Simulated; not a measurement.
Entries from a set of simulations; values are calculated unless marked as measured.

**Ti(0001) / 6.0 Å vacuum / Ti(0001): current against voltage**

The cell holds 22 atoms: 22 Ti. Its edges and angles: a = 2.950 Å, b = 2.950 Å, c = 66.860 Å, α = 90.0°, β = 90.0°, γ = 120.0°. It derives from Ti. Regions: left lead, 11 atoms (11 Ti); right lead, 11 atoms (11 Ti). Vacuum lies along c.

- method: plane-wave DFT, PBE, PAW files; density and current solved under bias between two reservoirs (Landauer), atoms on ideal sites (and 2 further levels or steps)
- program: unnamed code
- settings of one run: cutoff 420 eV, 8×8×1 k-mesh, Fermi-Dirac occupations, smearing width 0.1 eV, left face Ti(0001), right face Ti(0001), gap 6 A, plane to plane
- cost: 2 runs, 30 min in all on 4 threads of Intel Xeon Platinum 8488C (Sapphire Rapids), shared host (the runs of this entry)
- notes: The program’s warnings: xc potential rough in thin density. The current falls between 1 and 1.5 V, a negative differential conductance; with so few voltages its onset is rough. The program’s estimate of what unresolved edges and levels may hide is 0.19 times the current at worst; it passes a fifth at 1.5 V, so those currents, and ratios taken from them, are uncertain by as much.
- conductance at 0 V: 1.0e14 S/m²
- current density at 0.3 V: 1.23e13 A/m²
- current density at 0.6 V: 2.18e13 A/m²
- current density at 1 V: 5.54e13 A/m²
- current density at 1.5 V: 3.45e13 A/m²
- current density at 2 V: 3.36e13 A/m²
- voltage drop at 2 V: 1.95 V

The junction passes 3.4e13 A/m² at 2 V and has a conductance of 1.0e14 S/m² at 0 V. With 0.099 G0 per surface cell the junction lies between tunnelling and contact.

[Hosts, paths, dates, database ids (printed as entryN), source tags and the programs' standing remarks are cut or masked in the printed files.]
